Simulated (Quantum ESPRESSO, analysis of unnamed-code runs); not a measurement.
# Deuterium shift of the C–H stretching mode at the VN₃H centre in diamond

In the VN₃H centre a vacancy in diamond is lined by three nitrogen atoms and one carbon atom, and the carbon carries a hydrogen atom. The stretching of this C–H bond gives an infrared line by which the centre can be recognised. Replacing hydrogen by deuterium is the standard test that a line belongs to hydrogen, but one must know where to look for the shifted line. The first attempt below contains an error in one of the estimates, which is found and corrected further on.

## Two masses on a spring

Let the impurity, of mass m, be joined by a spring k to a single counter-mass χM. Here M is the mass of one carbon atom, and χM stands for everything that moves against the impurity. With the centre of mass at rest, the displacements obey mx = −χMX. The spring accelerates both ends, so the separation x − X oscillates with

ω² = k(1/m + 1/χM)

The impurity's share of the squared mass-weighted amplitude is mx²/(mx² + χMX²). Inserting X = −mx/χM gives

p = χM/(m + χM), hence χM = pm/(1 − p)

The force constants do not depend on the isotope. If χM is also taken as fixed, which is an approximation, the wavenumbers obey

ν̃₂ = ν̃₁ √[(1/m₂ + 1/χM)/(1/m₁ + 1/χM)]

A rigid cage is the limit χ → ∞; a free diatomic molecule has χ = 1.

| quantity | symbol | value | unit | origin |
| --- | --- | --- | --- | --- |
| local mode | ν~_1 | 3247.9 | cm⁻¹ | computed [1] |
| highest mode carried mainly by host atoms among the displaced ones | ν~_h | 974.5 | cm⁻¹ | computed [1] |
| share of the squared mass-weighted amplitude on the H atom | p | 0.927 | – | computed [1] |
| its mass in the calculation | m_1 | 1.0080 | u | tabulated atomic mass |
| mass of the new isotope | m_2 | 2.0141 | u | tabulated isotope mass |
| mass of a nearest neighbour, C (1 within 12 % of the shortest distance) | M | 12.01 | u | tabulated atomic mass |
| shortest distance to a neighbour | d | 1.077 | Å | computed [2] |

[1] Computed: Quantum ESPRESSO 7.5, plane-wave DFT, PBE, GBRV 1.5 PBE potentials; harmonic modes of the atoms near the defect from central differences of forces, the other atoms held.

[2] Computed: Quantum ESPRESSO 7.5, plane-wave DFT, PBE, GBRV 1.5 PBE potentials; relaxation of all atoms of a defect supercell at fixed charge in a uniform background.

Constants: u = 1.6605×10⁻²⁷ kg; c = 2.9979×10⁸ m/s.

## Counter-mass and force constant

The computed share gives the effective mass of the neighbours:

χM = 0.927 × 1.0080 u/(1 − 0.927) = 12.8 u

χ = 12.8/12.01 = 1.07

The hydrogen therefore moves against little more than one carbon atom, as expected for a single bond. The reduced mass is

μ = mχM/(m + χM) = 1.0080 × 12.8/(1.0080 + 12.8) u = 0.9344 u

or 1.552×10⁻²⁷ kg. With ω = 2πcν̃₁, and a factor of 100 to turn cm⁻¹ into m⁻¹,

k = μω² = 1.552×10⁻²⁷ kg × (2π × 2.9979×10⁸ m/s × 100 × 3247.9 m⁻¹)² = 581 N/m

The unit is kg/s², which is N/m. Since k goes as the square of the wavenumber, an error of 2 % in the computed line would be one of 4 % in k.

## The deuterium line, first attempt

With the counter-mass from the share,

ν̃₂ = 3247.9 cm⁻¹ × √[(1/2.0141 + 1/12.8)/(1/1.0080 + 1/12.8)] = 2379.9 cm⁻¹

ν̃₁/ν̃₂ = 3247.9/2379.9 = 1.365

For a rigid cage the terms in 1/χM vanish and only the ratio of the impurity masses remains:

ν̃₂⁽⁰⁾ = ν̃₁ m₁/m₂ = 3247.9 cm⁻¹ × 1.0080/2.0141 = 1625.5 cm⁻¹

This lies roughly 750 cm⁻¹ below the previous estimate, although the dropped terms are small beside 1/m₁ and 1/m₂. A second check is sharper. In a rigid cage k is proportional to mν̃², and this product must be the same for both isotopes. Here the mass has doubled and the wavenumber has halved, so the product has halved. The spring would have softened merely because a neutron was added to the nucleus.

## The missing root

The law is ω² = k/m: the mass ratio belongs to the square of the frequency, and the first attempt applied it to the frequency itself. Doubling the mass lowers the line by a factor of about √2, not 2. The correct rigid-cage value is

ν̃₂⁽⁰⁾ = ν̃₁ √(m₁/m₂) = 3247.9 cm⁻¹ × √(1.0080/2.0141) = 2297.7 cm⁻¹

The opposite limit, a free C–H molecule turned into C–D, gives

ν̃₂⁽¹⁾ = ν̃₁ √[m₁(m₂ + M)/(m₂(m₁ + M))]

ν̃₂⁽¹⁾ = 3247.9 cm⁻¹ × √[1.0080 × (2.0141 + 12.01)/(2.0141 × (1.0080 + 12.01))] = 2384.8 cm⁻¹

The reference is the dynamical matrix solved again with the deuterium mass. It uses the same force constants as the estimates, so the comparison tests only the treatment of the masses.

| quantity | model | reference value | unit | model less reference |
| --- | --- | --- | --- | --- |
| counter-mass from the share against the dynamical matrix with the new mass | 2379.9 | 2385.9 (a) | cm⁻¹ | −6.0 |
| rigid cage against the dynamical matrix with the new mass | 2297.7 | 2385.9 (a) | cm⁻¹ | −88 |
| free diatomic against the dynamical matrix with the new mass | 2384.8 | 2385.9 (a) | cm⁻¹ | −1.1 |

(a) Full calculation, as in [1].

## What the misses say about the centre

The rigid cage fails by 88 cm⁻¹ because it forbids the carbon to recoil. Deuterium, being heavier, makes the carbon recoil more, and this keeps its line higher than the bare mass ratio would put it.

The estimate from the share is low by 6.0 cm⁻¹. Rounding of p does not explain this: a change of 0.001 in p moves the line by only about 1 cm⁻¹. A likelier cause is the assumption of a fixed counter-mass. The carbon is also bonded to the lattice. If a spring K represents those bonds, its motion obeys (Mω² − K)X = −mω²x, so it recoils like a free mass M − K/ω². This effective mass is smaller at the lower deuterium frequency, which raises the line. With the highest host-like mode, 974.5 cm⁻¹, as a rough gauge of √(K/M), the rise is of the order of 10 cm⁻¹. The sign is right and the size sufficient.

The lattice bonds alone would, however, make χ less than one, whereas the share gives 1.07. Some of the force on the hydrogen probably comes from the rest of the cage, perhaps from the three nitrogen atoms facing it, so that the carbon recoils less. Such a force draws the deuterium line towards the rigid-cage value, while the carbon's bonds to the lattice push it up. The free diatomic leaves out both effects, and its miss of only 1.1 cm⁻¹ probably owes something to their cancellation.

For a search in a spectrum, the full calculation puts the deuterium line at 2385.9 cm⁻¹ in the harmonic picture. This is far above the lattice vibrations of diamond, so it remains a local mode. Real C–H stretching lines lie below their harmonic values, roughly by 100 cm⁻¹ or more. The lowering is smaller for deuterium, which explores less of the bond's anharmonic range. The measured ratio of the two lines should therefore be somewhat smaller than 1.365.

Measured cost of this study's runs, whether or not they are used above (Quantum ESPRESSO's pw.x, PBE, cutoff 612.3 eV), all on 4 MPI ranks of Arm Neoverse V1, shared host:

| run | formula | atoms | k-mesh | runs | wall time |
| --- | --- | --- | --- | --- | --- |
| cell relaxation | C | 2 | 10×10×10 | 1 | 3.3 s |
| relaxation of atoms | HC60N3 | 64 | – | 1 | 83 s |
| SCF | HC60N3 | 64 | – | 30 | 8.9 to 11 s each |
